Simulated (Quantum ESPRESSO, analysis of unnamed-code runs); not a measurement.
Computed results, one entry a study.

```
! title: Vibrations at Mg_Al-H in AlN (P6_3mc) from displaced atoms (Quantum ESPRESSO)
! method: Quantum ESPRESSO plane-wave DFT, LDA, GBRV 1.5 LDA potentials; relaxation of all atoms of a defect supercell at fixed charge in a uniform background (and 2 further levels or steps)
! program: Quantum ESPRESSO 7.5 and analysis of the unnamed code runs 0.2.0
! settings of one run: cutoff 612.256 eV, 76 bands, valence H: 1.0, Al: 3.0, Mg: 10.0, N: 5.0 e, potential kinds H: us, Al: us, Mg: us, N: us, LDA form PZ81
! cost: 25 runs, 4.3 min in all on 4 MPI ranks of Arm Neoverse V1, shared host (the runs of this entry)
! notes: The program’s warnings: negative rho. Limits: harmonic modes at zero temperature, one cell at the zone centre, and LDA’s own bond lengths, which move frequencies by a few per cent; hydrogen in a bridge or a short hydrogen bond is strongly anharmonic, and modes on the outer displaced atoms depend on the cut.
! atoms displaced: 4
! highest modes: 3237, 1040, 970, 609 cm⁻¹
! highest mode lies on: H33, share 0.94
CELL_PARAMETERS angstrom
6.18526 0.00000 0.00000
-3.09263 5.35659 0.00000
0.00000 0.00000 9.90517
ATOMIC_POSITIONS crystal
Al 0.33821 0.16996 0.24866
Al 0.16167 0.31873 0.50420
N 0.17052 0.33251 0.18923
N 0.34201 0.17195 0.44567
Al 0.33896 0.17038 0.74919
Al 0.16739 0.33128 0.99793
N 0.16786 0.33431 0.69430
N 0.33775 0.16971 0.94040
Al 0.33789 0.66978 0.23052
Al 0.16179 0.84487 0.50424
N 0.17057 0.83971 0.18922
N 0.28935 0.64562 0.42690
Al 0.33157 0.66665 0.75492
Al 0.16742 0.83777 0.99796
N 0.16794 0.83536 0.69432
N 0.33081 0.66622 0.94877
Al 0.83757 0.16963 0.24799
Al 0.67663 0.33918 0.49926
N 0.66949 0.33557 0.19180
N 0.84450 0.18293 0.43851
Al 0.83191 0.16585 0.75062
Al 0.66981 0.33571 0.99928
N 0.67112 0.33640 0.69225
N 0.83617 0.17004 0.94361
Al 0.83761 0.66961 0.24798
Mg 0.65617 0.82892 0.49587
N 0.67187 0.83675 0.19102
N 0.84464 0.66332 0.43853
Al 0.83198 0.66774 0.75062
Al 0.66994 0.83575 0.99437
N 0.66107 0.83133 0.70997
N 0.83621 0.66774 0.94363
H 0.10377 0.55304 0.39650
```

[Logs are printed without paths, hosts, clocks, repeated set-up lines and the standing remarks that a program may print on its own settings, such as how far it seeks lower states.]

[Hosts, paths, dates, database ids (printed as entryN), source tags and the programs' standing remarks are cut or masked in the printed files.]
